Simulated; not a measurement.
Entries from a set of simulations; values are calculated unless marked as measured.

```cif
data_zrse2
_symmetry_space_group_name_H-M 'P 1'
_symmetry_Int_Tables_number 1
_cell_length_a 3.6442
_cell_length_b 3.6442
_cell_length_c 30.6298
_cell_angle_alpha 90.000
_cell_angle_beta 90.000
_cell_angle_gamma 120.000
_cell_volume 352.27
loop_
_atom_site_label
_atom_site_type_symbol
_atom_site_fract_x
_atom_site_fract_y
_atom_site_fract_z
_atom_site_occupancy
Zr1 Zr 0.00000 0.00000 0.31135 1
Se2 Se 0.33333 0.66667 0.36626 1
Se3 Se 0.33333 0.66667 0.25645 1
_calc_subject 'ZrSe2 (1H sheet): Hubbard U and Hund's J by constrained RPA'
_calc_method 'DFT, PBEsol, plane waves, PAW (and 1 further level or step)'
_calc_program 'unnamed code'
_calc_settings_of_one_run 'cutoff 420 eV, 6×6×1 k-mesh, smearing width 0.08 eV, default PAW, coordination {"Zr": "prismatic"}, magnetic state non-magnetic by constraint'
_calc_cost '2 runs, 8.8 min in all on 4 threads of Arm Neoverse V1, shared host (the runs of this entry)'
_calc_notes 'The structure was relaxed with PBEsol. Limits: no spin-orbit coupling.'
_calc_zr_d 'U 2.03 eV, U′ 1.64 eV, J 0.19 eV, bare V 8.5 eV'
_calc_method 'constrained RPA on non-magnetic PBEsol, 6×6×1 mesh, static; search for lower states off'
```

[Paths, hosts, dates, memory and timing lines, banners, echoed tables and standing remarks are left out of the program output.]

[Logs are printed without paths, hosts, clocks, repeated set-up lines and the standing remarks that a program may print on its own settings, such as how far it seeks lower states.]

[Runs of the session that timed out or met a known fault of the program may be left out.]

[Hosts, paths, dates, database ids (printed as entryN), source tags and the programs' standing remarks are cut or masked in the printed files.]
